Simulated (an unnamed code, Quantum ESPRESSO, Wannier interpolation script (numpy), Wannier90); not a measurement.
# 2H NiF2 monolayer: intrinsic Hall effects, part 3 of 3

How large a transverse current does the Berry curvature of 2H NiF2 monolayer drive, and how does it follow the filling?

Quantum ESPRESSO and Wannier90; PBE, plane waves, spinors with spin–orbit coupling; Wannier interpolation.

So far. Step 4 (The state with spin–orbit coupling): The run ends ferromagnetic, in the typed pattern.

## 11. Interpolation on dense meshes

Level of this step: Wannier interpolation of PBE plane-wave DFT on spinors with spin-orbit coupling, PseudoDojo norm-conserving fully relativistic potentials; rigid bands, intrinsic parts; majority spin along the axis (Wannier interpolation script (numpy)).

Now the model is summed over the zone. Several meshes show the convergence; the finer ones use the symmetry of the state to skip equivalent points.

A script takes Wannier90's subspace and gauge as they are, with no iterations of its own, and reads the exact spin matrices. Pairs of states closer than 0.02 eV are damped in the spin and orbital sums (the key broadening serves the optics alone). Meshes are rounded to multiples of the Wannier mesh, and the results are averaged over the point group, which imposes its zeros and equalities. The cell holds 15.3 Å along the normal, vacuum included. Logs give S/cm of that cell; tables and results give the sheet's conductance, and components with a current or field along the normal have no meaning. The axis is that of the majority spin, which the programs print as a positive magnetization.

The input, berry.in:

```
seed = w
model = wannier90
reduce_mesh = true
fermi_energy = -3.11609
temperature = 100
threads = 4
electrons = 24
moments = 0.000 -0.000 1.619  -0.000 0.000 0.163  0.000 -0.000 0.163
meshes = 65 65 1  140 140 1  210 210 1
outer_window = -26.87 25.91
frozen_window = -26.87 -0.61
broadening = 0.05
plane = -0.5 -0.5 -0.0  1 0 0  0 1 0
plane_points = 61
node_window = 0.2
node_mesh = 14
```

The run is started by

```sh
> python berry.py berry.in
```

Log:

```text
Wannier interpolation of Berry-phase quantities

 bands 94, functions 28, k-points 25 (5 5 1), neighbours 8
 states in the outer window: 68 to 93; frozen: 26 to 27
 subspace: Omega_I = 12.2443 A^2 [...]; least singular value of the projections 3.67e-01; [...]; share on the trial orbitals 0.9664
 total spread 16.0003 A^2
   n      centre (A)                     spread (A^2)
   1    0.0000    0.0000    7.6700     1.6980
   2    0.0000    0.0000    7.6700     1.6556
   3    0.0000    0.0000    7.6700     0.4229
   4    0.0000    0.0000    7.6700     0.4395
   5    0.0000    0.0003    7.6700     0.3949
   6    0.0000    0.0023    7.6700     0.4233
[...]
sums are averaged over 12 operations of the point group (6 with time reversal)
 Fermi level of the model for 24 electrons at 100 K: -3.0924 eV (+24 meV from the typed one)
 model ready after 2 s

 anomalous Hall conductivity at the Fermi level (S/cm)
   mesh            T = 0: yz          zx          xy    |  T: yz          zx          xy       seconds   points summed
   65   65    1          0.0         0.0         4.1  |         0.0         0.0        14.2       1.7      4225
  140  140    1          0.0         0.0         4.1  |         0.0         0.0        14.3       1.5      3625
  210  210    1          0.0         0.0         4.0  |         0.0         0.0        14.2       3.1      7900
 mesh 65 65 1: spin Hall z:xy x:yz y:zx       4.4      -2.1      -1.1; orbital      45.7    -104.3       5.6; Nernst   0.000   0.000  -0.271
 mesh 140 140 1: spin Hall z:xy x:yz y:zx       4.5      -2.1      -1.1; orbital      45.6    -104.3       5.5; Nernst   0.000   0.000  -0.270
 mesh 210 210 1: spin Hall z:xy x:yz y:zx       4.4      -2.1      -1.1; orbital      45.6    -104.2       5.5; Nernst   0.000   0.000  -0.269
 largest part removed by the averaging on the shifted mesh 65 65 1 (noise of model and mesh): ahc 0, shc 0, ohc 0

 at the Fermi level, T = 100 K: states below 24.000, density of states 3.228 /eV a cell
 anomalous Nernst conductivity yz zx xy (A/(m K)):     0.000     0.000    -0.269
 plasma energies xx yy zz (eV):    0.572    0.572    0.000
 spin moment of the model (muB):    0.000    0.000    1.990
 orbital moment about the atoms (muB):   0.0000   0.0000   0.1713
 spin Hall conductivity ((hbar/e) S/cm); rows current, columns field
   x         0.0        0.0        0.0
             0.0        0.0       -2.1
             0.0        1.1        0.0
   y         0.0        0.0        2.1
             0.0        0.0        0.0
            -1.1        0.0        0.0
   z         0.0        4.4        0.0
            -4.4        0.0        0.0
             0.0        0.0        0.0
 orbital (atom-centred) Hall conductivity ((hbar/e) S/cm); rows current, columns field
   x         0.0        0.0        0.0
             0.0        0.0     -104.2
             0.0       -5.5        0.0
   y         0.0        0.0      104.2
             0.0        0.0        0.0
             5.5        0.0        0.0
   z         0.0       45.6        0.0
           -45.6        0.0        0.0
             0.0        0.0        0.0
[...]
curvature map on 61 x 61 points: largest |Omega| x y z (A^2)        0.0        0.0        2.2

 touching points of neighbouring bands within 0.2 eV: 0 found (0 s; the search isn't exhaustive)
    k (fractional)              lower band  E-EF (eV)  Chern number

 done after 10 s
```

It took 10 s on 4 threads of Arm Neoverse V1, shared host; peak memory 0.2 GiB.

Counting electrons on the dense mesh moves the Fermi energy by +24 meV from the typed one; the mesh and smearing of the self-consistent run and the miss of the model all enter. All sums of the script use the moved value.

The model follows the run's bands within 1.5 eV of the Fermi energy to 1.6 meV r.m.s. and 5.3 meV at worst, inside the 50 and 400 meV that were set as limits.

On the meshes from coarse to fine the Hall conductance at 100 K reads 0.056, 0.057 and 0.056 e²/h. The value is small.

On the meshes from coarse to fine the spin Hall component z:xy at 100 K reads 0.017, 0.018 and 0.017 (hbar/e) e²/h. The value is small.

T = 100 K, mesh [210, 210, 1]. Anomalous Hall conductivity, xy against shift of the Fermi energy, zero at the neutral filling:

```tsv
shift of the Fermi energy (eV)	anomalous Hall conductivity, xy (e²/h)
-1.50	-0.373
-1.40	0.01
-1.30	-0.108
-1.20	-0.306
-1.10	-0.234
-1.00	-0.133
-0.90	-0.081
-0.80	-0.046
-0.65	-0.016
-0.55	-0.034
-0.45	-0.168
-0.35	-0.889
-0.25	-0.024
-0.15	0.057
-0.05	0.048
0.00	0.056
0.05	0.758
0.15	0.63
0.25	0.258
0.35	0.091
0.45	0.026
0.55	-0.006
0.65	0.015
0.80	0
0.90	0
1.00	0
1.10	0
1.20	0
1.30	0
1.40	0
1.50	0
```

T = 100 K, mesh [210, 210, 1]. The anomalous Nernst conductivity, xy by shift of the Fermi energy, zero at the neutral filling:

```tsv
shift of the Fermi energy (eV)	anomalous Nernst conductivity, xy (nA/K)
-1.50	-0.563
-1.40	-0.121
-1.35	0.075
-1.25	0.147
-1.20	0.043
-1.10	-0.144
-1.00	-0.064
-0.95	-0.049
-0.85	-0.032
-0.75	-0.023
-0.70	-0.017
-0.60	0.017
-0.55	0.048
-0.45	0.302
-0.35	-0.588
-0.30	-0.71
-0.20	-0.055
-0.10	0.005
-0.05	0.032
0.00	-0.413
0.05	-1.03
0.10	0.032
0.20	0.287
0.30	0.138
0.35	0.083
0.45	0.046
0.55	0.005
0.60	-0.035
0.70	0.018
0.75	0.002
0.85	0
0.95	0
1.00	0
1.10	0
1.20	0
1.25	0
1.35	0
1.40	0
1.50	0
```

Bands and moments of 0 K. Table of anomalous Nernst conductivity, xy by T:

```tsv
T (K)	anomalous Nernst conductivity, xy (nA/K)
50	-0.083
100	-0.413
150	-0.813
200	-1.12
300	-1.45
400	-1.55
500	-1.53
```

T = 100 K, mesh [210, 210, 1]. The spin Hall conductivity, z:xy by shift of the Fermi energy, zero at the neutral filling:

shift of the Fermi energy (eV), spin Hall conductivity, z:xy ((hbar/e) e²/h) and a bar from the least value:
```
    -1.50      0.039 ##################
    -1.35     -0.018 ################
    -1.20     -0.136 ###########
    -1.05     -0.084 #############
    -0.95     -0.051 ##############
    -0.80     -0.023 ###############
    -0.65     -0.010 ################
    -0.50     -0.041 ###############
    -0.35     -0.424 
    -0.20      0.012 #################
    -0.05      0.012 #################
     0.00      0.017 #################
     0.05      0.357 ##############################
     0.20      0.186 #######################
     0.35      0.044 ##################
     0.50      0.002 ################
     0.65      0.003 ################
     0.80     -0.001 ################
     0.95     -0.001 ################
     1.05     -0.001 ################
     1.20     -0.001 ################
     1.35     -0.001 ################
     1.50     -0.001 ################
```

The orbital current is built from atom-centred L of all projected shells; its size, and at times its sign, hang on that choice and on the model.

T = 100 K, mesh [210, 210, 1]. Table of orbital Hall conductivity, z:xy by shift of the Fermi energy, zero at the neutral filling:

shift of the Fermi energy (eV), orbital Hall conductivity, z:xy ((hbar/e) e²/h) and a bar from the least value:
```
    -1.50       0.10 #####
    -1.40      -0.26 
    -1.30      -0.28 
    -1.20      -0.11 ##
    -1.10      -0.01 ####
    -1.00       0.07 #####
    -0.90       0.09 #####
    -0.80       0.07 #####
    -0.65       0.00 ####
    -0.55      -0.12 ##
    -0.45      -0.14 ##
    -0.35       0.45 ##########
    -0.25      -0.04 ###
    -0.15      -0.05 ###
    -0.05      -0.06 ###
     0.00       0.18 ######
     0.05       1.11 ###################
     0.15       1.75 ############################
     0.25       1.90 ##############################
     0.35       1.78 ############################
     0.45       1.34 ######################
     0.55       0.79 ###############
     0.65       0.02 ####
     0.80      -0.07 ###
     0.90      -0.07 ###
     1.00      -0.07 ###
     1.10      -0.07 ###
     1.20      -0.07 ###
     1.30      -0.07 ###
     1.40      -0.07 ###
     1.50      -0.07 ###
```

Sign(Ω) log10(1 + |Ω|/Å²), Ω along z of the filled states over k along [1.0, 0.0, 0.0] and k along [0.0, 1.0, 0.0].

Values, 12 rows by 16 columns, each cell a mean:
```
 0.015 -0.072 -0.134 -0.172 -0.180 -0.163 -0.116 -0.047  0.047  0.123  0.169  0.079  0.081  0.120  0.141  0.079
 0.118  0.041 -0.038 -0.096 -0.125 -0.125 -0.096 -0.039  0.043  0.119  0.153  0.045  0.071  0.066  0.065  0.154
 0.178  0.122  0.055 -0.010 -0.052 -0.068 -0.060 -0.027  0.034  0.102  0.163  0.106  0.063  0.075  0.062  0.096
 0.189  0.154  0.104  0.100  0.031 -0.018 -0.022 -0.012  0.035  0.126  0.128  0.169  0.135  0.082  0.048  0.117
 0.147  0.129  0.107  0.249  0.247 -0.067 -0.011 -0.008 -0.053  0.230  0.259  0.103  0.131  0.147  0.155  0.152
 0.060  0.054  0.045  0.043  0.106 -0.138 -0.019 -0.018 -0.040 -0.100  0.088  0.031  0.044  0.053  0.059  0.060
-0.060 -0.060 -0.052 -0.043 -0.029 -0.014 -0.010 -0.015 -0.018 -0.011 -0.009 -0.016 -0.031 -0.044 -0.055 -0.060
-0.151 -0.151 -0.145 -0.128 -0.099 -0.062 -0.027 -0.009 -0.095 -0.122 -0.015 -0.026 -0.060 -0.097 -0.126 -0.144
-0.201 -0.211 -0.208 -0.194 -0.163 -0.119 -0.066 -0.019  0.036  0.212  0.133 -0.004 -0.047 -0.101 -0.149 -0.184
-0.205 -0.231 -0.238 -0.230 -0.203 -0.160 -0.100 -0.034  0.028  0.150  0.238  0.056  0.010 -0.055 -0.120 -0.175
-0.163 -0.207 -0.232 -0.236 -0.216 -0.177 -0.118 -0.044  0.038  0.098  0.128  0.128  0.098  0.039 -0.042 -0.117
-0.078 -0.145 -0.192 -0.212 -0.207 -0.176 -0.121 -0.047  0.047  0.118  0.166  0.186  0.174  0.136  0.072 -0.015
```
Columns: k along [1.0, 0.0, 0.0] from -0.5 to 0.5; rows upwards: k along [0.0, 1.0, 0.0] from -0.5 to 0.5.

## 12. Spin Hall conductivity by postw90

postw90 gives one component by its own formula, as a check of size and sign.

The input, w.win:

```
(the same file with)
berry = true
berry_task = shc
shc_method = qiao
berry_kmesh = 60 60 1
shc_alpha = 1
shc_beta = 2
shc_gamma = 3
kubo_adpt_smr = false
kubo_smr_fixed_en_width = 0.05
fermi_energy_min = -4.1161
fermi_energy_max = -2.1161
fermi_energy_step = 0.1
```

The run is started by

```sh
> OMP_NUM_THREADS=1 mpirun -n 4 postw90.x w > shc.out
```

Log:

```text
[excerpt: banners, tables of k-points and intermediate centres left out]
                                    SYSTEM
                                    ------
                              Lattice Vectors (Ang)
                    a_1     2.903837  -0.000000   0.000000
                    a_2    -1.451919   2.514797   0.000000
                    a_3     0.000000   0.000000  15.340000
                   Unit Cell Volume:     112.02130  (Ang^3)
                        Reciprocal-Space Vectors (Ang^-1)
                    b_1     2.163752   1.249243  -0.000000
                    b_2     0.000000   2.498486  -0.000000
                    b_3    -0.000000  -0.000000   0.409595
 *----------------------------------------------------------------------------*
 |   Site       Fractional Coordinate          Cartesian Coordinate (Ang)     |
 +----------------------------------------------------------------------------+
 | ni   1   0.00000   0.00000   0.50000   |    0.00000   0.00000   7.67000    |
 | f    1   0.33333   0.66667   0.57944   |   -0.00000   1.67653   8.88859    |
 | f    2   0.33333   0.66667   0.42056   |   -0.00000   1.67653   6.45141    |
 *----------------------------------------------------------------------------*
 *-------------------------------- POSTW90 -----------------------------------*
 |  Number of Wannier Functions               :                28             |
 |  Number of electrons per state             :                 1             |
 |  Scissor shift applied to conduction bands :             0.000             |
 |  Number of valence bands                   :       not defined             |
 |  Fermi energy     :      21 steps from   -4.116 to   -2.116 eV             |
 |  Output verbosity (1=low, 5=high)          :                 1             |
[... cut ...]
 | Completeness relation is fully satisfied [Eq. (B1), PRB 56, 12847 (1997)]  |
 +----------------------------------------------------------------------------+
 |                  b_k Vectors (Ang^-1) and Weights (Ang^2)                  |
 |                  ----------------------------------------                  |
 |            No.         b_k(x)      b_k(y)      b_k(z)        w_b           |
 |            ---        --------------------------------     --------        |
 +----------------------------------------------------------------------------+
 |                           b_k Directions (Ang^-1)                          |
 |                           -----------------------                          |
 |            No.           x           y           z                         |
 |            ---        --------------------------------                     |
 +----------------------------------------------------------------------------+
 Reading restart information from file w.chk :
 written on   at 23:04:33 ... done
 Reading overlaps from w.mmn in get_AA_R
 Computed and read Wannier centres different. This can happen for guiding_centres=T
 Reading spin matrices from w.spn in get_SS_R : Created
 Reading spin matrices from w.spn in get_SHC_R : Created
 Reading overlaps from w.mmn in get_SHC_R
 Properties calculated in module  b e r r y
   * Spin Hall Conductivity
     Qiao's SHC (Phys.Rev.B 98.214402)
     Fermi energy scan
 Calculation started
   k-points       wall      diff
 Interpolation grid: 60 60 1
 Using fixed smearing
       fixed smearing width    0.050 eV
 Output data files related to Spin Hall conductivity:
   * w-shc-fermiscan.dat
 All done: postw90 exiting
```

Hardware: 4 MPI ranks.

T = 0 K, mesh [60, 60, 1]. The spin Hall conductivity, z:xy by shift of the Fermi energy, zero at the Fermi energy typed for the model:

```tsv
shift of the Fermi energy (eV)	spin Hall conductivity, z:xy ((hbar/e) e²/h)
-1.000	-0.072
-0.900	-0.044
-0.800	-0.026
-0.700	-0.013
-0.600	-0.009
-0.500	-0.026
-0.400	-0.124
-0.300	-0.166
-0.200	0.004
-0.100	0.017
0.000	0.009
0.100	0.379
0.200	0.217
0.300	0.087
0.400	0.032
0.500	0.007
0.600	-0.004
0.700	0.003
0.800	0
0.900	0
1.000	0
```

The scan is centred on the Fermi energy typed for the model. At zero temperature and on this coarse mesh it is a rough check: at zero shift it gives 0.009 against 0.017 from the script's dense sum, whose Fermi energy is moved by +24 meV.

## 13. What came out

```yaml
state: ferromagnetic
anomalous_hall_conductivity_at_100_k_sigma_xy: 0.056 e²/h
anomalous_nernst_conductivity_at_100_k_alpha_xy: -0.412 nA/K
spin_hall_conductivity_z_xy_spin_current_field_at_100_k: 0.017 (hbar/e) e²/h
wannier_functions: 28, miss along the path 1.6 meV r.m.s. near the Fermi energy
```

**Reading.** At 100 K the intrinsic Hall conductivity of the sheet is 0.056 e²/h. The spin Hall conductivity z:xy is 0.017 (hbar/e) e²/h. A shift of the Fermi energy by ±0.1 eV moves the largest component between 0.048 and 0.918 e²/h, so doping, disorder or another functional can change it much. The curvature on the map reaches about 2.2 Å². In the results only the spin Hall component with the spin along the moments is given; where spin–orbit splittings are small, it also hangs on the damping of close pairs (0.02 eV here). Only the intrinsic part is computed; wherever there are carriers, scattering adds side-jump and skew parts of either sign. The typed magnetic state was kept; it was not shown to be the lowest, and a real sample may order otherwise. Without a Hubbard U, semilocal functionals describe the d shells of such compounds poorly.

[Logs and program files are shortened in this print: banners, set-up blocks, solver, clock and traceback lines can be left out without a mark of their own.]

[Logs are printed without paths, hosts, clocks, repeated set-up lines and the standing remarks that a program may print on its own settings, such as how far it seeks lower states.]

[Hosts, paths, dates, database ids (printed as entryN), source tags and the programs' standing remarks are cut or masked in the printed files.]

[Where a cell is said to come from a database of computed structures, the database is the Materials Project.]

[Lattice constants of own cells that a recipe calls measured were typed without a cited source.]

[This study's Quantum ESPRESSO runs used version 7.5.]
